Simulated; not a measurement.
# Scatterers in a Ir chain started as a strip of triangles, part 2 of 5

Aim: how strongly do single defects scatter electrons in this chain?

DFT PBE, plane waves, PAW; relaxation of a chain's period (the session's first sound run).

So far. Step 2 (The relaxed wire): The cell's length comes to 2.438 Å with an absolute moment of 1.30 μB a cell.

**3. The wire at its relaxed period**

This step: DFT PBE, plane waves, PAW; channels and complex bands of a perfect chain.

At the relaxed period the Bloch states of the perfect chain are found at each energy: those that move forward count the open channels, and those that decay describe how a disturbance dies away inside the wire itself. An energy step of 0.035 eV is under the 0.039 eV that the program asks for its thermal average at 300 K.

input.yaml

```yaml
crystal:
  lattice:
    - [9.0, 0.0, 0.0]
    - [0.0, 7.5, 0.0]
    - [0.0, 0.0, 2.4377243418]
  atoms:
    - { symbol: Ir, position: [0.375548242, 0.5, 0.0], spin: 0.5 }
    - { symbol: Ir, position: [0.624451758, 0.5, 0.5], spin: 0.5 }
magnetization:
  spin_polarized: true
kpoints:
  mp_grid: { grid: [1, 1, 33] }
scf:
  occupations: { method: fermi_dirac, width: 0.05 }
hamiltonian:
  xc: pbe
output:
  transmission:
    e_range: [-2, 2]
    de: 0.035
    kmesh: [1, 1]
    reduced_basis: true
    leads: [[0, 0]]
```

Launch:

```
> dft run input.yaml --threads 4 --pin off --max-ram 8192MiB --backend cpu --events-out ev --progress --plain --runs-dir out
```

Numbers of over 12 decimals in the logs are rounded to 6 here.

Log:

```text
[...]
Crystal: 2 atoms, lattice volume = 164.546 Å³
Basis set: ecut = 420 eV, 3191 PW (Γ)
Bands: 22, of which v1, the nominal top of the filled ones, is band 17 counted from 1 (16 counted from 0)
Symmetry: 8 space group operations
[...]
k-points: 17 of 33
[...]
Starting moments: Σ|m| = 1 μB on 2 of 2 sites
[...]
SCF iter   1: F=—  HF=-23864.241804 eV  |F-HF|=—  |Δ(HF+E_count)|=         —  Δρ=1.32e-2 (↑1.32e-2 ↓1.24e-2)  dr2=1.67e0  dr2_m=2.60e-2  M=0.695 μB ∫|m|=0.696 μB  β_m=0.30  ethr=3.10e-3  ⟨swp⟩=6.4  Hψ=3461  notcnv=0
[...]
SCF iter  12: F=-23864.712020 eV  HF=-23864.712020 eV  |F-HF|=1.60e-10  |Δ(HF+E_count)|=   2.76e-9  Δρ=3.63e-7 (↑3.63e-7 ↓2.53e-7)  dr2=7.60e-11  dr2_m=1.21e-10  M=1.411 μB ∫|m|=1.420 μB  ethr=3.09e-12  ⟨swp⟩=3.2  Hψ=1782  notcnv=0
SCF 1 converged in 12 iterations: F = -23864.712020 eV  dr2 = 7.60e-11
[...]
transmission: 6 of 36 steps passed
transmission: 9 of 36 steps passed
[...]
transmission: 36 of 36 steps passed
SCF converged after 12 iterations
Magnetization: 1.4108 μB (17.7054 up, 16.2946 down)
Absolute magnetization: 1.4198 μB (∫|ρ↑−ρ↓|, with the PAW one-centre terms)
[...]
Per-site moments (μB) at R_I (Å): [(0.540550, 1.005561), (0.540550, 1.005561)]
Free energy (F): -23864.712020 eV
[...]
Internal energy: -23864.673943 eV  (E = F + TS)
E sigma→0 (E₀):  -23864.692981 eV
Entropy (-TS):   -0.038077 eV (-19.038 meV/atom)
Fermi energy:    -0.178611 eV
[...]
--- Band table (eV; the first three rows and the last of 34) ---
  k-point 0 ↑: bands = [... 13 lower, -1.4444, -1.0720, -0.9486, -0.6596, 0.5679, 1.0392, 1.7094, 1.9764, ... 1 higher]
  k-point 1 ↑: bands = [... 13 lower, -1.4350, -1.1798, -1.0802, -0.4466, 0.5141, 0.8670, 1.3933, 2.1361, ... 1 higher]
  k-point 2 ↑: bands = [... 13 lower, -1.5344, -1.4001, -1.1088, -0.1513, 0.3665, 0.5102, 0.9462, 2.4585, ... 1 higher]
  k-point 16 ↓: bands = [... 13 lower, -0.2683, -0.2268, -0.1395, 0.3797, 0.4676, 4.6668, 4.9919, 8.5448, ... 1 higher]
--- Transmission ---
  basis      : 595 plane waves across, 3 finite elements along
  points     : 1, standing for a mesh of 1 x 1
  filling    : by the input's occupations and mesh, since the crystals that have channels conduct as metals do. If one of these is a semiconductor, that mesh has misplaced its level
  energies   : 115 from -2.000000 to 1.990000 eV about the Fermi level, 0.035000 eV apart; the leads are filled to 0.000000 eV, and channels, transmission and decay are at -0.005000 eV
  crystal 0  : Ir2, at the sites [0, 0], period 2.4377 Å: whole cells are its period
    offset         : up to 0.0000 Å between an atom of the period and one for which it stands
    filled         : 3.6 meV under the level at which it is neutral
    channels       : 7.000000e0 up, 9.000000e0 down
    conductance    : 9.1558e14 S/m² at 300 K; may be off by some 0.0 % by where its bands' edges are placed, 0.0 % from the distance to neutral
```

Wall time 31 s (4 threads of Intel Xeon 6975P-C (Granite Rapids), shared host); peak memory 0.73 GiB; 1.7 min of CPU time.

In the SCF lines HF is the Harris–Foulkes energy and dr2 the Hartree energy of the density residual, in eV; the loop may stop once dr2 is under the threshold and the program's other checks hold. Hψ counts applications of the Hamiltonian.

Numbers from this step:

```
energy at zero smearing                                   : -23864.6930 eV
total moment                                              : 1.411 μB
absolute moment                                           : 1.420 μB
channels at the energy nearest the Fermi level, spin up   : 7
channels at the energy nearest the Fermi level, spin down : 9
conductance of the lead as this run defines it            : 7.976 G₀
band gap                                                  : 0 eV
```

Open channels of the lead against energy, zero at the Fermi level:

```csv
energy (eV),spin up,spin down
-2.000,5,4
-1.895,5,5
-1.790,5,5
-1.685,5,5
-1.615,7,5
-1.510,7,5
-1.405,7,5
-1.300,7,5
-1.195,8,5
-1.090,8,7
-0.985,8,7
-0.915,8,7
-0.810,7,7
-0.705,8,8
-0.600,8,8
-0.495,8,8
-0.390,9,7
-0.285,7,9
-0.215,7,8
-0.110,7,8
-0.005,7,9
0.100,7,9
0.205,7,7
0.310,5,7
0.415,5,7
0.485,5,7
0.590,5,7
0.695,5,5
0.800,4,5
0.905,4,5
1.010,4,5
1.115,4,5
1.185,4,4
1.290,3,4
1.395,3,4
1.500,3,4
1.605,3,3
1.710,3,3
1.815,3,3
1.885,3,3
```

Spin up; the slowest values at each energy, most degenerate partners merged, listed up to 1.5 1/Å. Im kz of the slowest decaying states against energy, zero at the Fermi level:

```csv
energy (eV),decay 1 (Å⁻¹),decay 2 (Å⁻¹),decay 3 (Å⁻¹),decay 4 (Å⁻¹)
-2.000,0.190,0.323,0.615,1.00
-1.790,0.128,0.300,0.530,0.950
-1.615,0.275,0.440,0.899,1.15
-1.405,0.236,0.285,0.826,1.12
-1.195,0.189,0.734,1.09,1.21
-0.985,0.136,0.601,1.06,1.19
-0.810,0.0762,0.338,1.04,1.17
-0.600,0.0330,0.356,1.01,1.15
-0.390,0.325,0.979,1.12,1.16
-0.215,0.253,0.302,0.955,1.10
-0.005,0.372,0.464,0.927,1.08
0.205,0.452,0.557,0.900,1.05
0.415,0.143,0.513,0.623,0.874
0.590,0.199,0.555,0.667,0.855
0.800,0.0764,0.247,0.597,0.711
1.010,0.163,0.287,0.633,0.747
1.185,0.204,0.315,0.659,0.774
1.395,0.0663,0.240,0.346,0.687
1.605,0.0839,0.267,0.374,0.712
1.815,0.0825,0.289,0.400,0.734
```

Spin down; the slowest values at each energy, most degenerate partners merged, listed up to 1.5 1/Å. The Im kz of the slowest decaying states by energy, zero at the Fermi level:

```csv
energy (eV),decay 1 (Å⁻¹),decay 2 (Å⁻¹),decay 3 (Å⁻¹),decay 4 (Å⁻¹)
-2.000,0.145,0.241,0.349,0.752
-1.790,0.232,0.337,0.693,1.08
-1.615,0.212,0.323,0.638,1.05
-1.405,0.169,0.300,0.560,1.000
-1.195,0.0818,0.269,0.464,0.948
-0.985,0.230,0.331,0.888,1.11
-0.810,0.119,0.192,0.831,1.09
-0.600,0.137,0.748,1.06,1.16
-0.390,0.0314,0.0521,0.636,1.03
-0.215,0.0388,0.176,0.473,1.01
-0.005,0.344,0.977,1.09,1.13
0.205,0.171,0.308,0.948,1.06
0.415,0.206,0.321,0.920,1.03
0.590,0.398,0.402,0.898,1.01
0.800,0.126,0.467,0.510,0.873
1.010,0.194,0.522,0.583,0.849
1.185,0.0817,0.235,0.559,0.630
1.395,0.167,0.274,0.598,0.677
1.605,0.0045,0.213,0.307,0.632
1.815,0.0622,0.246,0.337,0.661
```

By hand: the program gives 9.1558 × 10^14 S/m² over the cell's cross-section of 67.50 Å² = 6.750 × 10^-19 m², so one cell conducts 6.180 × 10^-4 S. Divided by G0 = 2e²/h = 7.748 × 10^-5 S this is 7.98 G0, a resistance of 1.62 kΩ.

At the computed energy nearest the Fermi level there are 7 spin-up and 9 spin-down channels, and the thermal average gives 7.98 G₀.

**4. Relaxing the junction**

This step: DFT PBE, plane waves, PAW; relaxation of a junction in a chain, ends held.

System of this step: Ir chain started as a strip of triangles, one Ir replaced by Os. The cell holds 18 atoms: 17 Ir and 1 Os. Cell: a = 9.000 Å, b = 7.500 Å, c = 21.940 Å, α = 90.0°, β = 90.0°, γ = 90.0°. Regions: held atoms, 12 atoms (12 Ir); free atoms, 6 atoms (5 Ir and 1 Os). Vacuum lies along a and b. The structure's axis is c.

6 atoms at the defect are free to relax, while 12 stay where the perfect chain has them, so that the ends still repeat as a lead.

input.yaml

```yaml
crystal:
  lattice:
    - [9.0, 0.0, 0.0]
    - [0.0, 7.5, 0.0]
    - [0.0, 0.0, 21.9395190762]
  atoms:
    - { symbol: Ir, position: [0.375548242, 0.5, 0.0], spin: 0.5 }
    - { symbol: Ir, position: [0.624451758, 0.5, 0.055555556], spin: 0.5 }
    - { symbol: Ir, position: [0.375548242, 0.5, 0.111111111], spin: 0.5 }
    - { symbol: Ir, position: [0.624451758, 0.5, 0.166666667], spin: 0.5 }
    - { symbol: Ir, position: [0.375548242, 0.5, 0.222222222], spin: 0.5 }
    - { symbol: Ir, position: [0.624451758, 0.5, 0.277777778], spin: 0.5 }
    - { symbol: Ir, position: [0.375548242, 0.5, 0.333333333], spin: 0.5 }
    - { symbol: Ir, position: [0.624451758, 0.5, 0.388888889], spin: 0.5 }
    - { symbol: Os, position: [0.375548242, 0.5, 0.444444444], spin: 1.5 }
    - { symbol: Ir, position: [0.624451758, 0.5, 0.5], spin: 0.5 }
    - { symbol: Ir, position: [0.375548242, 0.5, 0.555555556], spin: 0.5 }
    - { symbol: Ir, position: [0.624451758, 0.5, 0.611111111], spin: 0.5 }
    - { symbol: Ir, position: [0.375548242, 0.5, 0.666666667], spin: 0.5 }
    - { symbol: Ir, position: [0.624451758, 0.5, 0.722222222], spin: 0.5 }
    - { symbol: Ir, position: [0.375548242, 0.5, 0.777777778], spin: 0.5 }
    - { symbol: Ir, position: [0.624451758, 0.5, 0.833333333], spin: 0.5 }
    - { symbol: Ir, position: [0.375548242, 0.5, 0.888888889], spin: 0.5 }
    - { symbol: Ir, position: [0.624451758, 0.5, 0.944444444], spin: 0.5 }
magnetization:
  spin_polarized: true
kpoints:
  mp_grid: { grid: [1, 1, 3] }
scf:
  occupations: { method: fermi_dirac, width: 0.05 }
hamiltonian:
  xc: pbe
relax:
  constraints: [{ sites: [0, 1, 2, 3, 4, 5, 12, 13, 14, 15, 16, 17] }]
  f_tol: 0.03
  max_steps: 40
```

Log:

```text
Warning: crystal.symmetry: narrowed to the stabiliser of the relax constraints — unitary ops 4 → 2; lowered at sites 5, 11 (the operations that carried what is held of a site onto what its image site leaves free; the constrained walk keeps no symmetry that its constraints do not admit)
[...]
Crystal: 18 atoms, lattice volume = 1480.918 Å³
Basis set: ecut = 420 eV, 29011 PW (Γ), exchange–correlation on 128×108×300 points (8 copies of the dense FFT grid, shifted against one another)
Bands: 189, of which v1, the nominal top of the filled ones, is band 153 counted from 1 (152 counted from 0)
Symmetry: 2 space group operations
k-points: 2 of 3 (time reversal used)
[...]
Starting moments: Σ|m| = 10 μB on 18 of 18 sites
[...]
SCF iter   1: F=—  HF=-214226.570431 eV  |F-HF|=—  |Δ(HF+E_count)|=         —  Δρ=1.31e-2 (↑1.31e-2 ↓1.24e-2)  dr2=1.59e1  dr2_m=2.77e-1  M=9.635 μB ∫|m|=9.643 μB  β_m=0.30  ethr=3.10e-3  ⟨swp⟩=7.0  Hψ=2757  notcnv=0  defer=10
[...]
SCF iter  11: F=-214230.834610 eV  HF=-214230.834612 eV  |F-HF|=2.63e-6  |Δ(HF+E_count)|=   5.64e-6  Δρ=9.27e-6 (↑8.25e-6 ↓9.27e-6)  dr2=4.01e-6  dr2_m=5.42e-7  M=12.017 μB ∫|m|=12.118 μB  ethr=3.15e-9  ⟨swp⟩=2.0  Hψ=2153  notcnv=0
SCF 1 converged in 11 iterations: F = -214230.834610 eV  dr2 = 4.01e-6
[...]
relax step   1: F+E_penalty+E_count = -214230.83460970 eV  Δ(F+E_penalty+E_count) = +0.000e0 eV  max|allowed force component| = 4.549e-1 eV/Å  Δτ_max = 0.0000 Å  (11 SCF iters, dr2 threshold 2.25e-5 eV, accepted)
[...]
SCF iter   8: F=-214230.869183 eV  HF=-214230.869186 eV  |F-HF|=2.92e-6  |Δ(HF+E_count)|=   1.88e-6  Δρ=8.78e-6 (↑6.47e-6 ↓8.78e-6)  dr2=3.77e-6  dr2_m=5.05e-7  M=11.666 μB ∫|m|=11.765 μB  ethr=3.91e-9  ⟨swp⟩=2.0  Hψ=2066  notcnv=0
SCF 2 converged in 8 iterations: F = -214230.869183 eV  dr2 = 3.77e-6
[...]
relax step   2: F+E_penalty+E_count = -214230.86918277 eV  Δ(F+E_penalty+E_count) = -3.457e-2 eV  max|allowed force component| = 1.630e-1 eV/Å  Δτ_max = 0.0803 Å  (8 SCF iters, dr2 threshold 1.29e-5 eV, accepted)
SCF iter   1: F=—  HF=-214230.921327 eV  |F-HF|=—  |Δ(HF+E_count)|=         —  Δρ=3.46e-3 (↑3.46e-3 ↓3.31e-3)  dr2=2.90e-1  dr2_m=1.01e-1  M=10.820 μB ∫|m|=10.935 μB  β_m=0.30  ethr=6.41e-4  ⟨swp⟩=5.0  Hψ=1587  notcnv=0  defer=55
[...]
SCF iter  16: F=-214230.951764 eV  HF=-214230.951764 eV  |F-HF|=2.14e-7  |Δ(HF+E_count)|=   1.13e-7  Δρ=2.21e-6 (↑1.49e-6 ↓2.21e-6)  dr2=2.57e-7  dr2_m=3.38e-8  M=9.339 μB ∫|m|=9.439 μB  ethr=2.19e-10  ⟨swp⟩=1.2  Hψ=1970  notcnv=0
SCF 3 converged in 16 iterations: F = -214230.951764 eV  dr2 = 2.57e-7
[...]
relax step   3: F+E_penalty+E_count = -214230.95176425 eV  Δ(F+E_penalty+E_count) = -8.258e-2 eV  max|allowed force component| = 8.387e-1 eV/Å  Δτ_max = 0.1626 Å  (16 SCF iters, dr2 threshold 1.66e-6 eV, accepted)
[... from here on, the SCF cycles and remarks between the steps are left out ...]
relax step   4: F+E_penalty+E_count = -214231.14045793 eV  Δ(F+E_penalty+E_count) = -1.887e-1 eV  max|allowed force component| = 7.116e-1 eV/Å  Δτ_max = 0.1949 Å  (7 SCF iters, dr2 threshold 9.03e-5 eV, accepted)
relax step   5: F+E_penalty+E_count = -214231.34067428 eV  Δ(F+E_penalty+E_count) = -2.002e-1 eV  max|allowed force component| = 9.502e-1 eV/Å  Δτ_max = 0.1952 Å  (9 SCF iters, dr2 threshold 1.00e-4 eV, accepted)
relax step   6: F+E_penalty+E_count = -214231.55423478 eV  Δ(F+E_penalty+E_count) = -2.136e-1 eV  max|allowed force component| = 6.881e-1 eV/Å  Δτ_max = 0.1951 Å  (8 SCF iters, dr2 threshold 1.00e-4 eV, accepted)
relax step   7: F+E_penalty+E_count = -214231.67620543 eV  Δ(F+E_penalty+E_count) = -1.220e-1 eV  max|allowed force component| = 8.475e-1 eV/Å  Δτ_max = 0.1944 Å  (8 SCF iters, dr2 threshold 1.00e-4 eV, accepted)
relax step   8: F+E_penalty+E_count = -214231.71802085 eV  Δ(F+E_penalty+E_count) = -4.182e-2 eV  max|allowed force component| = 2.982e-1 eV/Å  Δτ_max = 0.1114 Å  (7 SCF iters, dr2 threshold 1.00e-4 eV, accepted)
relax step   9: F+E_penalty+E_count = -214231.75761439 eV  Δ(F+E_penalty+E_count) = -3.959e-2 eV  max|allowed force component| = 2.901e-1 eV/Å  Δτ_max = 0.1819 Å  (10 SCF iters, dr2 threshold 1.10e-5 eV, accepted)
relax step  10: F+E_penalty+E_count = -214231.79279436 eV  Δ(F+E_penalty+E_count) = -3.518e-2 eV  max|allowed force component| = 5.701e-1 eV/Å  Δτ_max = 0.1970 Å  (12 SCF iters, dr2 threshold 1.04e-5 eV, accepted)
relax step  11: F+E_penalty+E_count = -214231.83131671 eV  Δ(F+E_penalty+E_count) = -3.852e-2 eV  max|allowed force component| = 1.786e-1 eV/Å  Δτ_max = 0.2000 Å  (8 SCF iters, dr2 threshold 1.00e-4 eV, accepted)
relax step  12: F+E_penalty+E_count = -214231.82216059 eV  Δ(F+E_penalty+E_count) = +9.156e-3 eV  max|allowed force component| = 2.404e-1 eV/Å  Δτ_max = 0.0926 Å  (8 SCF iters, dr2 threshold 3.13e-6 eV, rejected (line search))
relax step  13: F+E_penalty+E_count = -214231.83421733 eV  Δ(F+E_penalty+E_count) = -2.901e-3 eV  max|allowed force component| = 7.418e-2 eV/Å  Δτ_max = 0.0448 Å  (11 SCF iters, accepted)
relax step  14: F+E_penalty+E_count = -214231.83604853 eV  Δ(F+E_penalty+E_count) = -1.831e-3 eV  max|allowed force component| = 2.617e-2 eV/Å  Δτ_max = 0.0408 Å  (11 SCF iters, accepted)
relax step  15: F+E_penalty+E_count = -214231.83455296 eV  Δ(F+E_penalty+E_count) = +1.496e-3 eV  max|allowed force component| = 1.570e-1 eV/Å  Δτ_max = 0.1157 Å  (12 SCF iters, rejected (line search))
relax step  16: F+E_penalty+E_count = -214231.83657084 eV  Δ(F+E_penalty+E_count) = -5.223e-4 eV  max|allowed force component| = 4.306e-2 eV/Å  Δτ_max = 0.0512 Å  (12 SCF iters, accepted)
relax step  17: F+E_penalty+E_count = -214231.83645349 eV  Δ(F+E_penalty+E_count) = +1.173e-4 eV  max|allowed force component| = 8.468e-2 eV/Å  Δτ_max = 0.0594 Å  (11 SCF iters, rejected (line search))
SCF iter   1: F=—  HF=-214231.837192 eV  |F-HF|=—  |Δ(HF+E_count)|=         —  Δρ=5.27e-4 (↑5.27e-4 ↓4.58e-4)  dr2=4.65e-3  dr2_m=1.14e-3  M=12.866 μB ∫|m|=13.069 μB  β_m=0.65  ethr=1.79e-5  ⟨swp⟩=3.0  Hψ=1799  notcnv=0  defer=51
[...]
SCF iter  10: F=-214231.836843 eV  HF=-214231.836843 eV  |F-HF|=4.95e-8  |Δ(HF+E_count)|=   2.88e-8  Δρ=1.19e-6 (↑6.63e-7 ↓1.19e-6)  dr2=6.13e-8  dr2_m=5.62e-9  M=12.928 μB ∫|m|=13.132 μB  ethr=2.25e-11  ⟨swp⟩=2.0  Hψ=2520  notcnv=0
SCF 18 converged in 10 iterations: F = -214231.836843 eV  dr2 = 6.13e-8
relax step  18: F+E_penalty+E_count = -214231.83684263 eV  Δ(F+E_penalty+E_count) = -2.718e-4 eV  max|allowed force component| = 2.058e-2 eV/Å  Δτ_max = 0.0290 Å  (10 SCF iters, accepted)
SCF converged after 10 iterations
Magnetization: 12.9277 μB (158.9639 up, 146.0361 down)
Absolute magnetization: 13.1369 μB (∫|ρ↑−ρ↓|, with the PAW one-centre terms)
[...]
Per-site moments (μB) at R_I (Å): [(0.605115, 1.005561), (0.655356, 1.005561), (0.758409, 1.005561), (0.704207, 1.005561), (0.604807, 1.005561), (0.418741, 0.983200), (0.242914, 0.962254), (0.127384, 0.982778), (0.249553, 0.951274), (0.130475, 0.982385), (0.449131, 0.951274), (0.494844, 0.982385), (0.565986, 1.005166), (0.855662, 1.005561), (0.654318, 1.005561), (0.727515, 1.005561), (0.668978, 1.005561), (0.555922, 1.005561)]
Free energy (F): -214231.836843 eV
[...]
Internal energy: -214231.482586 eV  (E = F + TS)
E sigma→0 (E₀):  -214231.659714 eV
Entropy (-TS):   -0.354257 eV (-19.681 meV/atom)
Fermi energy:    -0.049821 eV
[...]
--- Forces (eV/Å), atoms counted from 1 ---
  atom   1  Ir    -0.16803698     0.00000000    -0.04794478
  atom   2  Ir     0.15616796     0.00000000     0.17128764
  atom   3  Ir     0.30138849     0.00000000     0.10290571
  atom   4  Ir    -0.50590328     0.00000000     0.14146707
  atom   5  Ir     0.37529230     0.00000000     0.07380025
  atom   6  Ir    -0.35740114     0.00000000     1.34601446
  atom   7  Ir     0.00424714     0.00000000    -0.00628367
  atom   8  Ir     0.00241905     0.00000000    -0.00121243
  atom   9  Os     0.01004177     0.00000000     0.02058413
  atom  10  Ir    -0.01444839     0.00000000    -0.00650230
  atom  11  Ir     0.01092245     0.00000000    -0.00280440
  atom  12  Ir    -0.00717201     0.00000000    -0.00096803
  atom  13  Ir     0.54407675     0.00000000    -0.43209081
  atom  14  Ir    -1.21650387     0.00000000    -0.38022843
  atom  15  Ir     0.90277239     0.00000000    -0.45061755
  atom  16  Ir    -0.05308389     0.00000000    -0.26673585
  atom  17  Ir     0.10319170     0.00000000     0.10246197
  atom  18  Ir    -0.08807670     0.00000000    -0.36321419
  max |Σ_I F_I| component: 1.06e-4 eV/Å
--- Relaxed structure (18 steps of the walk, 15 accepted, 0 SCFs on fresh bases) ---
  F+E_penalty+E_count = -214231.83684263 eV   max|allowed force component| = 2.058e-2 eV/Å
  atoms:
    - { symbol: Ir, position: [0.375548, 0.5, -5.555553914281406e-11] }
    - { symbol: Ir, position: [0.624451758, 0.5, 0.055556] }
    - { symbol: Ir, position: [0.375548, 0.5, 0.111111] }
    - { symbol: Ir, position: [0.624451758, 0.5, 0.166667] }
    - { symbol: Ir, position: [0.375548, 0.5, 0.222222] }
    - { symbol: Ir, position: [0.624451758, 0.5, 0.277778] }
    - { symbol: Ir, position: [0.382085, 0.5, 0.336643] }
    - { symbol: Ir, position: [0.738457, 0.5, 0.375837] }
    - { symbol: Os, position: [0.508324, 0.5, 0.429505] }
    - { symbol: Ir, position: [0.718927, 0.5, 0.498281] }
    - { symbol: Ir, position: [0.351254, 0.5, 0.512553] }
    - { symbol: Ir, position: [0.554863, 0.5, 0.583449] }
    - { symbol: Ir, position: [0.375548, 0.5, 0.666667] }
    - { symbol: Ir, position: [0.624451758, 0.5, 0.722222] }
    - { symbol: Ir, position: [0.375548, 0.5, 0.777778] }
    - { symbol: Ir, position: [0.624451758, 0.5, 0.833333] }
    - { symbol: Ir, position: [0.375548, 0.5, 0.888889] }
    - { symbol: Ir, position: [0.624451758, 0.5, 0.944444] }
```

Wall time 6.1 min (4 threads); peak memory 4.2 GiB.

The steps of the relaxation:

```csv
step,energy less that of the first step (eV),largest force component (eV/Å)
1,0.0000,0.4549
2,-0.0346,0.1630
3,-0.1172,0.8387
4,-0.3058,0.7116
5,-0.5061,0.9502
6,-0.7196,0.6881
7,-0.8416,0.8475
8,-0.8834,0.2982
9,-0.9230,0.2901
10,-0.9582,0.5701
11,-0.9967,0.1786
12,-0.9876,0.2404
13,-0.9996,0.0742
14,-1.0014,0.0262
15,-0.9999,0.1570
16,-1.0020,0.0431
17,-1.0018,0.0847
18,-1.0022,0.0206
```

Relaxation steps 12, 15, 17 were tried and not accepted.

The atoms that moved most (Å):

```csv
atom,dx,dy,dz,length
Os9,1.195,0.000,-0.328,1.239
Ir8,1.026,0.000,-0.286,1.065
Ir11,-0.219,0.000,-0.943,0.968
Ir12,-0.626,0.000,-0.607,0.872
Ir10,0.850,0.000,-0.038,0.851
Ir7,0.059,0.000,0.073,0.093
```

The relaxed structure:

```cif
data_structure
_symmetry_space_group_name_H-M 'P 1'
_symmetry_Int_Tables_number 1
_cell_length_a 9.0000
_cell_length_b 7.5000
_cell_length_c 21.9395
_cell_angle_alpha 90.000
_cell_angle_beta 90.000
_cell_angle_gamma 90.000
_cell_volume 1480.92
loop_
_atom_site_label
_atom_site_type_symbol
_atom_site_fract_x
_atom_site_fract_y
_atom_site_fract_z
_atom_site_occupancy
Ir1 Ir 0.37555 0.50000 0.00000 1
Ir2 Ir 0.62445 0.50000 0.05556 1
Ir3 Ir 0.37555 0.50000 0.11111 1
Ir4 Ir 0.62445 0.50000 0.16667 1
Ir5 Ir 0.37555 0.50000 0.22222 1
Ir6 Ir 0.62445 0.50000 0.27778 1
Ir7 Ir 0.38208 0.50000 0.33664 1
Ir8 Ir 0.73846 0.50000 0.37584 1
Os9 Os 0.50832 0.50000 0.42951 1
Ir10 Ir 0.71893 0.50000 0.49828 1
Ir11 Ir 0.35125 0.50000 0.51255 1
Ir12 Ir 0.55486 0.50000 0.58345 1
Ir13 Ir 0.37555 0.50000 0.66667 1
Ir14 Ir 0.62445 0.50000 0.72222 1
Ir15 Ir 0.37555 0.50000 0.77778 1
Ir16 Ir 0.62445 0.50000 0.83333 1
Ir17 Ir 0.37555 0.50000 0.88889 1
Ir18 Ir 0.62445 0.50000 0.94444 1
```

Numbers from this step:

```yaml
energy_at_zero_smearing: -214231.6597 eV
total_moment: 12.93 μB
absolute_moment: 13.14 μB
```

Site moment by atom:

```csv
atom,site moment (μB)
Ir1,0.605
Ir2,0.655
Ir3,0.758
Ir4,0.704
Ir5,0.605
Ir6,0.419
Ir7,0.243
Ir8,0.127
Os9,0.250
Ir10,0.130
Ir11,0.449
Ir12,0.495
Ir13,0.566
Ir14,0.856
Ir15,0.654
Ir16,0.728
Ir17,0.669
Ir18,0.556
```

The largest force component on a free atom ends at 0.021 eV/Å, under the limit of 0.03. Os ends nearest to Ir at 2.31 Å, Ir at 2.33 Å, Ir at 2.38 Å, Ir at 2.42 Å and Ir at 3.40 Å; its sphere holds +0.25 μB. 4 atoms of the wire itself, hydrogen apart, moved by over 0.45 Å, up to 1.07 Å.

(Part 2 of 5 ends here.)

[Logs are printed without paths, hosts, clocks, repeated set-up lines and the standing remarks that a program may print on its own settings, such as how far it seeks lower states.]

[Hosts, paths, dates, database ids (printed as entryN), source tags and the programs' standing remarks are cut or masked in the printed files.]
